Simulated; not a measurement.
# Current across vacuum gaps: Ni(111) / 4.0 Å vacuum / Ni(111) and others

Aim: how fast does the conductance fall with the vacuum gap, starting from Ni(111) / 4.0 Å vacuum / Ni(111)?

Method: plane-wave DFT, PBE, PAW files, collinear spin; density and current solved under bias between two reservoirs (Landauer), atoms on ideal sites; PAW set soft_1.

## 1. Set-up

The cell holds 24 atoms: 24 Ni. Cell: a = 2.492 Å, b = 2.492 Å, c = 62.761 Å, α = 90.0°, β = 90.0°, γ = 120.0°. It derives from Ni. Regions: left lead, 12 atoms (12 Ni); right lead, 12 atoms (12 Ni). Vacuum lies along c.

## 2. The sweep at 4.0 Å

The density is solved on a 9×9 mesh with one point along the slab's normal, since vacuum closes the cell; the transmission takes a finer 20×20 mesh, because tunnelling weighs small parts of the zone. The current is taken at 300 K, and the energy step of 0.036 eV resolves that Fermi function; the density is filled with the wider smearing of 0.1 eV, which the coarser mesh needs. The outer part of each lead acts as a reservoir.

input.yaml

```yaml
crystal:
  lattice:
    - [2.4918442969, 0.0, 0.0]
    - [-1.2459221485, 2.1580004634, 0.0]
    - [0.0, 0.0, 62.7608116697]
  atoms:
    - { symbol: Ni, position: [0.0, 0.0, 0.1115345677], spin: 1.0 }
    - { symbol: Ni, position: [0.3333333333, 0.6666666667, 0.1439526053], spin: 1.0 }
    - { symbol: Ni, position: [0.6666666667, 0.3333333333, 0.1763706428], spin: 1.0 }
    - { symbol: Ni, position: [0.0, 0.0, 0.2087886803], spin: 1.0 }
    - { symbol: Ni, position: [0.3333333333, 0.6666666667, 0.2412067179], spin: 1.0 }
    - { symbol: Ni, position: [0.6666666667, 0.3333333333, 0.2736247554], spin: 1.0 }
    - { symbol: Ni, position: [0.0, 0.0, 0.306042793], spin: 1.0 }
    - { symbol: Ni, position: [0.3333333333, 0.6666666667, 0.3384608305], spin: 1.0 }
    - { symbol: Ni, position: [0.6666666667, 0.3333333333, 0.370878868], spin: 1.0 }
    - { symbol: Ni, position: [0.0, 0.0, 0.4032969056], spin: 1.0 }
    - { symbol: Ni, position: [0.3333333333, 0.6666666667, 0.4357149431], spin: 1.0 }
    - { symbol: Ni, position: [0.6666666667, 0.3333333333, 0.4681329806], spin: 1.0 }
    - { symbol: Ni, position: [0.3333333333, 0.6666666667, 0.5318670194], spin: 1.0 }
    - { symbol: Ni, position: [0.6666666667, 0.3333333333, 0.5642850569], spin: 1.0 }
    - { symbol: Ni, position: [0.0, 0.0, 0.5967030944], spin: 1.0 }
    - { symbol: Ni, position: [0.3333333333, 0.6666666667, 0.629121132], spin: 1.0 }
    - { symbol: Ni, position: [0.6666666667, 0.3333333333, 0.6615391695], spin: 1.0 }
    - { symbol: Ni, position: [0.0, 0.0, 0.693957207], spin: 1.0 }
    - { symbol: Ni, position: [0.3333333333, 0.6666666667, 0.7263752446], spin: 1.0 }
    - { symbol: Ni, position: [0.6666666667, 0.3333333333, 0.7587932821], spin: 1.0 }
    - { symbol: Ni, position: [0.0, 0.0, 0.7912113197], spin: 1.0 }
    - { symbol: Ni, position: [0.3333333333, 0.6666666667, 0.8236293572], spin: 1.0 }
    - { symbol: Ni, position: [0.6666666667, 0.3333333333, 0.8560473947], spin: 1.0 }
    - { symbol: Ni, position: [0.0, 0.0, 0.8884654323], spin: 1.0 }
magnetization:
  spin_polarized: true
kpoints:
  mp_grid: { grid: [9, 9, 1] }
hamiltonian:
  xc: pbe
  pseudopotentials: { kind: paw, paw: { folder: soft_1 } }
scf:
  occupations: { method: fermi_dirac, width: 0.1 }
  max_iter: 80
output:
  current_voltage:
    leads: [[5, 6], [17, 18]]
    bias: [0.4, 0.8]
    kmesh: [20, 20]
    de: 0.036
    electrode_ends: [11, 12]
  write_potential: true
  write_density: true
  volumetric_format: npy
  elf: true
```

Launch:

```sh
$ dft run input.yaml --threads 4 --pin off --max-ram 15360MiB --backend cpu --events-out ev --progress --plain --runs-dir out
```

Numbers of over 12 decimals in the logs are rounded to 6 here.

Output:

```text
Engine: dft, aarch64-unknown-linux-gnu
Pseudopotentials: kind: paw
Pseudopotential: Ni, paw, valence charge 18, recommended cutoff 420 eV (normal), soft_1/Ni.paw
Functional definition: PBE
  parameter kappa = 0.804
  parameter beta = 0.066725
  exchange = pbe_x(kappa = kappa, mu = beta*pi^2/3)
  correlation = pbe_c(beta = beta)
Crystal: 24 atoms, lattice volume = 337.490 Å³
Basis set: ecut = 420 eV, 6371 PW (Γ)
Bands: 274, of which v1, the nominal top of the filled ones, is band 216 counted from 1 (215 counted from 0)
Symmetry: 12 space group operations
Space group: P-3m1 (ITA 164), of the structure as read, at distance tolerance 7.0e-5 Å
Magnetic group: BNS 164.85 (UNI 1315), of the structure as read, at distance tolerance 7.0e-5 Å
k-points: 12 of 81
Non-local potential: Ni, projectors of the file, l = 0: 3, l = 1: 2, l = 2: 3, l = 3: 1
PAW form: soft (Blöchl's): semilocal exchange-correlation on the pseudo side does not see the compensation charge
PAW one-centre angular grid: Ni, 590 points (default); XC on 64 Gauss nodes
Initial density: superposition of atomic densities (neutral atoms: chi_scale 0, normalization atom)
Starting moments: Σ|m| = 24 μB on 24 of 24 sites
Initial wavefunctions: pseudopotential atomic-orbital guess
Functional: x = pbe(κ = 0.804, μ = 0.219515), c = pbe(β = 0.066725)
SCF iter   1: F=—  HF=-140134.368175 eV  |F-HF|=—  |Δ(HF+E_count)|=         —  Δρ=4.02e-2 (↑3.17e-2 ↓4.02e-2)  dr2=2.28e1  dr2_m=3.45e-1  M=20.611 μB ∫|m|=21.868 μB  β_m=0.30  ethr=3.10e-3  ⟨swp⟩=6.5  Hψ=25327  notcnv=0  defer=432
Mixer restart at iter 1: flushing history
preconditioner: auto → LDOS  [metal: Δε(μ)=0.007 eV  Ē_g=8.714 eV  σ=0.100 eV  W_gap=0.02  n_scr=56 (ndim 8)  ℏωp=31.3 eV  f_vac=0.200  D(μ)=40.28/eV (n_scr^D=530)]
spin=Collinear: LDOS preconditioning applied to the charge; magnetization (m = ρ↑ − ρ↓) channel mixes plain (no charge-response kernel on spin).
SCF iter   2: F=—  HF=-140134.742476 eV  |F-HF|=—  |Δ(HF+E_count)|=   3.74e-1  Δρ=1.80e-2 (↑9.45e-3 ↓1.80e-2)  dr2=9.67e-1  dr2_m=3.78e-1  M=18.448 μB ∫|m|=20.018 μB  β_m=0.30  ethr=3.10e-3  ⟨swp⟩=2.0  Hψ=9878  notcnv=0  defer=725
SCF iter   3: F=—  HF=-140141.525876 eV  |F-HF|=—  |Δ(HF+E_count)|=    6.78e0  Δρ=1.66e-2 (↑9.70e-3 ↓1.66e-2)  dr2=2.93e-1  dr2_m=4.63e-1  M=17.553 μB ∫|m|=19.301 μB  β_m=0.42  ethr=2.24e-4  ⟨swp⟩=2.3  Hψ=10414  notcnv=0  defer=725
SCF iter   4: F=—  HF=-140147.954392 eV  |F-HF|=—  |Δ(HF+E_count)|=    6.43e0  Δρ=1.78e-2 (↑7.14e-3 ↓1.78e-2)  dr2=4.07e-1  dr2_m=4.31e-1  M=16.086 μB ∫|m|=18.085 μB  β_m=0.44  ethr=6.78e-5  ⟨swp⟩=2.2  Hψ=12693  notcnv=0  defer=732
SCF iter   5: F=—  HF=-140150.805999 eV  |F-HF|=—  |Δ(HF+E_count)|=    2.85e0  Δρ=9.44e-3 (↑6.29e-3 ↓9.44e-3)  dr2=6.35e-1  dr2_m=1.02e-1  M=15.125 μB ∫|m|=17.249 μB  β_m=0.47  ethr=6.78e-5  ⟨swp⟩=2.2  Hψ=12562  notcnv=0  defer=742
SCF iter   6: F=—  HF=-140151.331613 eV  |F-HF|=—  |Δ(HF+E_count)|=   5.26e-1  Δρ=5.76e-3 (↑2.44e-3 ↓5.76e-3)  dr2=1.95e-1  dr2_m=2.88e-2  M=14.007 μB ∫|m|=16.333 μB  β_m=0.52  ethr=6.78e-5  ⟨swp⟩=2.8  Hψ=13966  notcnv=0  defer=771
SCF iter   7: F=—  HF=-140151.537528 eV  |F-HF|=—  |Δ(HF+E_count)|=   2.06e-1  Δρ=1.56e-3 (↑1.52e-3 ↓1.56e-3)  dr2=4.95e-2  dr2_m=6.04e-4  M=14.249 μB ∫|m|=16.518 μB  β_m=0.43  ethr=4.51e-5  ⟨swp⟩=2.0  Hψ=9878  notcnv=0  defer=776
SCF iter   8: F=—  HF=-140151.549143 eV  |F-HF|=—  |Δ(HF+E_count)|=   1.16e-2  Δρ=6.54e-4 (↑6.54e-4 ↓4.00e-4)  dr2=1.74e-3  dr2_m=3.04e-4  M=14.324 μB ∫|m|=16.574 μB  β_m=0.48  ethr=1.15e-5  ⟨swp⟩=2.0  Hψ=8767  notcnv=0  defer=776
SCF iter   9: F=—  HF=-140151.550114 eV  |F-HF|=—  |Δ(HF+E_count)|=   9.71e-4  Δρ=2.49e-4 (↑2.49e-4 ↓2.42e-4)  dr2=4.16e-4  dr2_m=1.03e-4  M=14.322 μB ∫|m|=16.561 μB  β_m=0.58  ethr=4.02e-7  ⟨swp⟩=2.5  Hψ=12356  notcnv=0  defer=776
SCF iter  10: F=—  HF=-140151.550650 eV  |F-HF|=—  |Δ(HF+E_count)|=   5.36e-4  Δρ=2.33e-4 (↑1.66e-4 ↓2.33e-4)  dr2=2.53e-4  dr2_m=3.99e-5  M=14.331 μB ∫|m|=16.564 μB  β_m=0.69  ethr=9.63e-8  ⟨swp⟩=2.1  Hψ=9608  notcnv=0  defer=776
SCF iter  11: F=—  HF=-140151.550936 eV  |F-HF|=—  |Δ(HF+E_count)|=   2.86e-4  Δρ=1.82e-4 (↑1.12e-4 ↓1.82e-4)  dr2=1.81e-4  dr2_m=1.08e-5  M=14.337 μB ∫|m|=16.565 μB  β_m=0.64  ethr=5.86e-8  ⟨swp⟩=2.0  Hψ=9188  notcnv=0  defer=776
SCF iter  12: F=—  HF=-140151.550898 eV  |F-HF|=—  |Δ(HF+E_count)|=   3.80e-5  Δρ=1.34e-4 (↑5.14e-5 ↓1.34e-4)  dr2=7.02e-5  dr2_m=9.78e-6  M=14.346 μB ∫|m|=16.570 μB  β_m=0.57  ethr=4.19e-8  ⟨swp⟩=2.2  Hψ=11876  notcnv=0  defer=776
SCF iter  13: F=—  HF=-140151.550955 eV  |F-HF|=—  |Δ(HF+E_count)|=   5.67e-5  Δρ=4.58e-5 (↑1.45e-5 ↓4.58e-5)  dr2=9.99e-6  dr2_m=1.40e-6  M=14.342 μB ∫|m|=16.567 μB  β_m=0.62  ethr=1.62e-8  ⟨swp⟩=2.4  Hψ=9956  notcnv=0  defer=776
SCF iter  14: F=—  HF=-140151.550963 eV  |F-HF|=—  |Δ(HF+E_count)|=   8.63e-6  Δρ=1.74e-5 (↑7.87e-6 ↓1.74e-5)  dr2=1.45e-6  dr2_m=2.02e-7  M=14.340 μB ∫|m|=16.566 μB  β_m=0.64  ethr=2.31e-9  ⟨swp⟩=2.2  Hψ=10914  notcnv=0  defer=776
SCF iter  15: F=—  HF=-140151.550963 eV  |F-HF|=—  |Δ(HF+E_count)|=   1.71e-7  Δρ=6.71e-6 (↑2.92e-6 ↓6.71e-6)  dr2=2.52e-7  dr2_m=2.95e-8  M=14.340 μB ∫|m|=16.565 μB  β_m=0.71  ethr=3.35e-10  ⟨swp⟩=2.0  Hψ=10274  notcnv=0  defer=776
SCF iter  16: F=—  HF=-140151.550963 eV  |F-HF|=—  |Δ(HF+E_count)|=   4.37e-8  Δρ=4.41e-6 (↑3.67e-6 ↓4.41e-6)  dr2=1.68e-7  dr2_m=8.11e-9  M=14.340 μB ∫|m|=16.565 μB  β_m=0.63  ethr=5.83e-11  ⟨swp⟩=2.4  Hψ=11907  notcnv=0  defer=776
SCF iter  17: F=—  HF=-140151.550963 eV  |F-HF|=—  |Δ(HF+E_count)|=   2.29e-8  Δρ=4.87e-6 (↑1.97e-6 ↓4.87e-6)  dr2=3.11e-7  dr2_m=8.20e-9  M=14.340 μB ∫|m|=16.565 μB  β_m=0.65  ethr=3.88e-11  ⟨swp⟩=2.1  Hψ=9786  notcnv=0  defer=776
SCF iter  18: F=—  HF=-140151.550963 eV  |F-HF|=—  |Δ(HF+E_count)|=   5.18e-9  Δρ=3.08e-6 (↑1.28e-6 ↓3.08e-6)  dr2=1.00e-7  dr2_m=2.96e-9  M=14.340 μB ∫|m|=16.565 μB  β_m=0.59  ethr=2.31e-11  ⟨swp⟩=12.1  Hψ=31374  notcnv=0
SCF iter  19: F=-140151.550963 eV  HF=-140151.550963 eV  |F-HF|=1.15e-8  |Δ(HF+E_count)|=   2.27e-9  Δρ=1.10e-6 (↑6.20e-7 ↓1.10e-6)  dr2=1.22e-8  dr2_m=3.57e-10  M=14.340 μB ∫|m|=16.565 μB  ethr=2.31e-11  ⟨swp⟩=2.7  Hψ=12943  notcnv=0
SCF 1 converged in 19 iterations: F = -140151.550963 eV  dr2 = 1.22e-8
  greatest PAW one-centre occupation: 1.001 electrons in one spin orbital (limit 2), on the Ni atom at site 12 (counted from 0), in its partial waves of l = 1
bias +0 V, iteration  1: dr2 1.15e-1 eV, mean Fermi level 12.7670 eV
bias +0 V, iteration  2: dr2 4.16e-2 eV, mean Fermi level 12.7683 eV
bias +0 V, iteration  3: dr2 4.70e-3 eV, mean Fermi level 12.7648 eV
bias +0 V, iteration  4: dr2 1.18e-2 eV, mean Fermi level 12.7710 eV
bias +0 V, iteration  5: dr2 2.03e-2 eV, mean Fermi level 12.7668 eV
bias +0 V, iteration  6: dr2 2.34e-3 eV, mean Fermi level 12.7697 eV
bias +0 V, iteration  7: dr2 4.83e-4 eV, mean Fermi level 12.7678 eV
bias +0 V, iteration  8: dr2 3.29e-4 eV, mean Fermi level 12.7684 eV
bias +0 V, iteration  9: dr2 2.25e-4 eV, mean Fermi level 12.7675 eV
bias +0 V, iteration 10: dr2 8.67e-4 eV, mean Fermi level 12.7683 eV
bias +0 V, iteration 11: dr2 2.52e-4 eV, mean Fermi level 12.7673 eV
bias +0 V, iteration 12: dr2 3.44e-5 eV, mean Fermi level 12.7679 eV
bias +0 V, iteration 13: dr2 1.11e-5 eV, mean Fermi level 12.7674 eV
bias +0 V, iteration 14: dr2 1.17e-5 eV, mean Fermi level 12.7677 eV
bias +0 V, iteration 15: dr2 5.78e-6 eV, mean Fermi level 12.7674 eV
bias +0 V, iteration 16: dr2 2.78e-6 eV, mean Fermi level 12.7675 eV
bias +0 V, iteration 17: dr2 7.79e-7 eV, mean Fermi level 12.7676 eV
bias +0 V, iteration 18: dr2 3.60e-7 eV, mean Fermi level 12.7675 eV
bias +0 V, iteration 19: dr2 1.83e-7 eV, mean Fermi level 12.7676 eV
bias +0 V, iteration 20: dr2 9.67e-8 eV, mean Fermi level 12.7675 eV
bias +0.4 V, iteration  1: dr2 1.76e3 eV, mean Fermi level 12.7631 eV
bias +0.4 V, iteration  2: dr2 1.09e3 eV, mean Fermi level 12.7653 eV
bias +0.4 V, iteration  3: dr2 8.22e0 eV, mean Fermi level 12.7810 eV
bias +0.4 V, iteration  4: dr2 3.39e0 eV, mean Fermi level 12.7002 eV
bias +0.4 V, iteration  5: dr2 1.79e0 eV, mean Fermi level 12.7732 eV
bias +0.4 V, iteration  6: dr2 4.99e-1 eV, mean Fermi level 12.7681 eV
bias +0.4 V, iteration  7: dr2 6.17e-1 eV, mean Fermi level 12.7540 eV
bias +0.4 V, iteration  8: dr2 6.62e-2 eV, mean Fermi level 12.7696 eV
bias +0.4 V, iteration  9: dr2 3.04e-1 eV, mean Fermi level 12.7625 eV
bias +0.4 V, iteration 10: dr2 2.54e-2 eV, mean Fermi level 12.7692 eV
bias +0.4 V, iteration 11: dr2 1.42e-2 eV, mean Fermi level 12.7654 eV
bias +0.4 V, iteration 12: dr2 3.00e-3 eV, mean Fermi level 12.7670 eV
bias +0.4 V, iteration 13: dr2 1.60e-3 eV, mean Fermi level 12.7679 eV
bias +0.4 V, iteration 14: dr2 6.59e-4 eV, mean Fermi level 12.7673 eV
bias +0.4 V, iteration 15: dr2 5.09e-4 eV, mean Fermi level 12.7679 eV
bias +0.4 V, iteration 16: dr2 5.07e-4 eV, mean Fermi level 12.7674 eV
bias +0.4 V, iteration 17: dr2 2.34e-4 eV, mean Fermi level 12.7676 eV
bias +0.4 V, iteration 18: dr2 5.04e-5 eV, mean Fermi level 12.7678 eV
bias +0.4 V, iteration 19: dr2 3.17e-5 eV, mean Fermi level 12.7675 eV
bias +0.4 V, iteration 20: dr2 5.98e-5 eV, mean Fermi level 12.7677 eV
[...]
bias +0.8 V, iteration 15: dr2 8.03e-6 eV, mean Fermi level 12.7676 eV
bias +0.8 V, iteration 16: dr2 2.07e-5 eV, mean Fermi level 12.7677 eV
bias +0.8 V, iteration 17: dr2 1.10e-5 eV, mean Fermi level 12.7676 eV
bias +0.8 V, iteration 18: dr2 1.94e-6 eV, mean Fermi level 12.7676 eV
bias +0.8 V, iteration 19: dr2 6.91e-7 eV, mean Fermi level 12.7676 eV
bias +0.8 V, iteration 20: dr2 6.32e-7 eV, mean Fermi level 12.7676 eV
bias +0.8 V, iteration 21: dr2 2.07e-7 eV, mean Fermi level 12.7676 eV
bias +0.8 V, iteration 22: dr2 3.58e-7 eV, mean Fermi level 12.7676 eV
bias +0.8 V, iteration 23: dr2 1.76e-7 eV, mean Fermi level 12.7676 eV
bias +0.8 V, iteration 24: dr2 1.64e-7 eV, mean Fermi level 12.7676 eV
bias +0.8 V, iteration 25: dr2 2.38e-7 eV, mean Fermi level 12.7676 eV
bias +0.8 V, iteration 26: dr2 2.04e-8 eV, mean Fermi level 12.7676 eV
transmission: 238 of 2376 steps passed
transmission: 481 of 2376 steps passed
[...]
transmission: 2376 of 2376 steps passed
WARN: The output density's exchange-correlation potential varies sharply where the density is thin. Do not read a vacuum level from v_tot or v_xc, or from such a field of the output density. On a cell that repeats whose density bears no net charge and no dipole along the vacuum's axis use v_es (v_loc + v_h of the components); under efield.dipole_correction with no amplitude use v_es + v_field, which holds any externa [...]
SCF converged after 19 iterations
Magnetization: 14.3399 μB (223.1700 up, 208.8300 down)
Absolute magnetization: 16.5913 μB (∫|ρ↑−ρ↓|, with the PAW one-centre terms)
Spin contamination: 0.1741 ħ² per cell (⟨S²⟩ above its minimum at these occupations)
Per-site moments (μB) at R_I (Å): [(0.675106, 1.027886), (0.668753, 1.027886), (0.627207, 1.027886), (0.613339, 1.027886), (0.615731, 1.027886), (0.618252, 1.027886), (0.619306, 1.027886), (0.617377, 1.027886), (0.612817, 1.027886), (0.623852, 1.027886), (0.668386, 1.027886), (0.676386, 1.027886), (0.676386, 1.027886), (0.668386, 1.027886), (0.623852, 1.027886), (0.612817, 1.027886), (0.617377, 1.027886), (0.619306, 1.027886), (0.618252, 1.027886), (0.615731, 1.027886), (0.613339, 1.027886), (0.627207, 1.027886), (0.668753, 1.027886), (0.675106, 1.027886)]
Free energy (F): -140151.550963 eV
Harris-Foulkes:  -140151.550963 eV  (|F-HF|=1.15e-8)
Internal energy: -140150.213934 eV  (E = F + TS)
E sigma→0 (E₀):  -140150.882449 eV
Entropy (-TS):   -1.337029 eV (-55.710 meV/atom)
Fermi energy:    12.765136 eV
--- Per-component energies (eV) ---
  E_band       = -9125.669784
  E_kinetic    = 8132.086870
  E_local      = -1103599.119230  (includes V_loc(G=0)·N_el)
  E_nonlocal   = -2814.880809
  E_hartree    = 553503.923772
  E_xc         = -2701.497666
  E_vxc        = -3484.958848  (∫ρ·V_xc dr)
  E_paw        = -39756.761799  (= ΣΔE_a)
  E_vpaw       = -14366.653569  (= ΣTr[D̂ρ^β])
  E_aug_tail   = 0.025204  (compensation charges beyond the density's cutoff)
  E_ewald      = 447086.009723
  E_smearing   = -1.337029  (= −TS)
  E_closure    = 0.000000  (closes the sum)
  Σ components = -140151.550963   (vs F -140151.550963, Δ=0.00e0)
--- Band table (eV; the first three rows and the last of 24) ---
  k-point 0 ↑: bands = [... 212 lower, 11.7174, 11.7389, 11.7389, 11.7391, 11.7391, 11.8732, 11.8732, 11.8734, ... 54 higher]
  k-point 1 ↑: bands = [... 212 lower, 11.6649, 11.6752, 11.6754, 11.7335, 11.7661, 11.7664, 11.8363, 11.8876, ... 54 higher]
  k-point 2 ↑: bands = [... 212 lower, 11.7527, 11.7530, 11.8232, 11.8235, 11.9129, 11.9141, 11.9146, 11.9715, ... 54 higher]
  k-point 11 ↓: bands = [... 212 lower, 12.8864, 12.8866, 12.8909, 12.8909, 17.7048, 17.7048, 17.7086, 17.7087, ... 54 higher]
--- Current–voltage curve ---
  leads      : [5, 6] from 7.00 to 29.38 and [17, 18] from 33.38 to 55.76 Å, reservoirs outside 21.24 and 41.52
  electrodes : end at 29.38 and 33.38 Å
  density    : 289 bands, filled at a thermal energy of 1.000e-1 eV; current at 300 K
  bias (V)   current (A)   every other point   every other energy   edges, levels   drop (V)   electrons moved   misfit (meV)   iterations
        +0      0.0000e0            0.0000e0             0.0000e0        0.0000e0     +0.000            0.00e0           20.7   20
      +0.4     5.6169e-6           5.4036e-6            5.6052e-6       6.4575e-8     +0.377           5.61e-3           21.0   27
      +0.8     1.0416e-5           1.0774e-5            1.0425e-5       4.5952e-8     +0.759           1.08e-2           21.6   26
  At 0 V the conductance is 1.6804e-5 S, 3.1249e14 S/m².
```

Run time: 32 min. Hardware: 4 threads of Arm Neoverse V1, shared host; peak memory 4.7 GiB.

In the SCF lines HF is the Harris–Foulkes energy and dr2 the Hartree energy of the density residual, in eV; the loop may stop once dr2 is under the threshold and the program's other checks hold. Hψ counts applications of the Hamiltonian.

This step gave:

```yaml
free_energy: -140151.5510 eV
energy_at_zero_smearing: -140150.8824 eV
fermi_energy: 12.77 eV
magnetization: 14.34 μB
absolute_magnetization: 16.59 μB
conductance_at_0_v: 3.12e14 S/m²
conductance_at_0_v_per_cell: 0.2169 G₀
current_at_0p4_v: 5.62e-6 A
voltage_drop_at_0p4_v: 0.3768 V
current_at_0p8_v: 1.04e-5 A
voltage_drop_at_0p8_v: 0.7587 V
cell_area: 5.377 Å²
i_v_at_the_lowest_positive_bias_per_cell: 0.1812 G₀
```

Cell area 5.377 Å². Table of current through one cell by bias:

| bias (V) | I (μA) | current ampere up (μA) | current_ampere down (μA) |
| --- | --- | --- | --- |
| 0.000 | 0 | 0 | 0 |
| 0.400 | 5.62 | 2.17 | 3.44 |
| 0.800 | 10.4 | 4.30 | 6.11 |

Curves for up to five of the biases; the window between the two Fermi levels is ±V/2. Transmission per spin, zone mean, spin up against energy, zero at the mean Fermi level; read off at these points:

| energy (eV) | 0 V | 0.4 V | 0.8 V |
| --- | --- | --- | --- |
| -0.684 | - | - | 0.132 |
| -0.612 | - | - | 0.122 |
| -0.540 | - | - | 0.133 |
| -0.504 | - | - | 0.144 |
| -0.432 | - | 0.115 | 0.133 |
| -0.360 | - | 0.118 | 0.142 |
| -0.288 | 0.122 | 0.121 | 0.145 |
| -0.216 | 0.126 | 0.126 | 0.132 |
| -0.180 | 0.134 | 0.129 | 0.132 |
| -0.108 | 0.141 | 0.133 | 0.129 |
| -0.036 | 0.147 | 0.138 | 0.123 |
| 0.000 | 0.150 | 0.142 | 0.126 |
| 0.036 | 0.152 | 0.147 | 0.129 |
| 0.108 | 0.156 | 0.142 | 0.134 |
| 0.180 | 0.159 | 0.148 | 0.140 |
| 0.216 | 0.159 | 0.151 | 0.147 |
| 0.288 | 0.157 | 0.157 | 0.156 |
| 0.360 | - | 0.162 | 0.161 |
| 0.432 | - | 0.168 | 0.166 |
| 0.504 | - | - | 0.159 |
| 0.540 | - | - | 0.162 |
| 0.612 | - | - | 0.167 |
| 0.684 | - | - | 0.171 |

Curves for up to five of the biases; the window between the two Fermi levels is ±V/2. Transmission per spin, zone mean, spin down against energy, zero at the mean Fermi level; read off at these points:

| energy (eV) | 0 V | 0.4 V | 0.8 V |
| --- | --- | --- | --- |
| -0.684 | - | - | 0.111 |
| -0.648 | - | - | 0.149 |
| -0.576 | - | - | 0.181 |
| -0.540 | - | - | 0.198 |
| -0.504 | - | - | 0.208 |
| -0.432 | - | 0.211 | 0.223 |
| -0.396 | - | 0.220 | 0.208 |
| -0.360 | - | 0.226 | 0.214 |
| -0.324 | - | 0.222 | 0.217 |
| -0.252 | 0.253 | 0.250 | 0.238 |
| -0.216 | 0.286 | 0.295 | 0.202 |
| -0.180 | 0.304 | 0.239 | 0.202 |
| -0.108 | 0.274 | 0.238 | 0.222 |
| -0.072 | 0.270 | 0.234 | 0.208 |
| -0.036 | 0.281 | 0.246 | 0.238 |
| 0.000 | 0.283 | 0.255 | 0.170 |
| 0.036 | 0.290 | 0.219 | 0.158 |
| 0.072 | 0.297 | 0.202 | 0.158 |
| 0.108 | 0.271 | 0.201 | 0.173 |
| 0.180 | 0.203 | 0.184 | 0.205 |
| 0.216 | 0.177 | 0.181 | 0.189 |
| 0.252 | 0.174 | 0.182 | 0.186 |
| 0.324 | - | 0.173 | 0.187 |
| 0.360 | - | 0.168 | 0.187 |
| 0.396 | - | 0.170 | 0.188 |
| 0.432 | - | 0.170 | 0.191 |
| 0.504 | - | - | 0.172 |
| 0.540 | - | - | 0.167 |
| 0.576 | - | - | 0.170 |
| 0.648 | - | - | 0.168 |
| 0.684 | - | - | 0.170 |

Open channels of the leads at 0 V, zone mean against energy, zero at the Fermi level:

| energy (eV) | channels left up | channels_left down | channels right up | channels_right down |
| --- | --- | --- | --- | --- |
| -0.288 | 0.547 | 1.43 | 0.547 | 1.43 |
| -0.252 | 0.578 | 1.56 | 0.578 | 1.56 |
| -0.216 | 0.608 | 1.67 | 0.608 | 1.67 |
| -0.180 | 0.637 | 1.7 | 0.637 | 1.7 |
| -0.144 | 0.593 | 1.58 | 0.593 | 1.58 |
| -0.108 | 0.593 | 1.56 | 0.593 | 1.56 |
| -0.072 | 0.593 | 1.62 | 0.593 | 1.62 |
| -0.036 | 0.593 | 1.72 | 0.593 | 1.72 |
| 0.000 | 0.623 | 1.80 | 0.623 | 1.80 |
| 0.036 | 0.623 | 1.77 | 0.623 | 1.77 |
| 0.072 | 0.623 | 1.88 | 0.623 | 1.88 |
| 0.108 | 0.623 | 1.89 | 0.623 | 1.89 |
| 0.144 | 0.652 | 1.75 | 0.652 | 1.75 |
| 0.180 | 0.682 | 1.45 | 0.682 | 1.45 |
| 0.216 | 0.682 | 1.24 | 0.682 | 1.24 |
| 0.252 | 0.682 | 1.13 | 0.682 | 1.13 |
| 0.288 | 0.682 | 0.998 | 0.682 | 0.998 |

(Part 1 of 2 ends here.)

[Logs are printed without paths, hosts, clocks, repeated set-up lines and the standing remarks that a program may print on its own settings, such as how far it seeks lower states.]

[Hosts, paths, dates, database ids (printed as entryN), source tags and the programs' standing remarks are cut or masked in the printed files.]
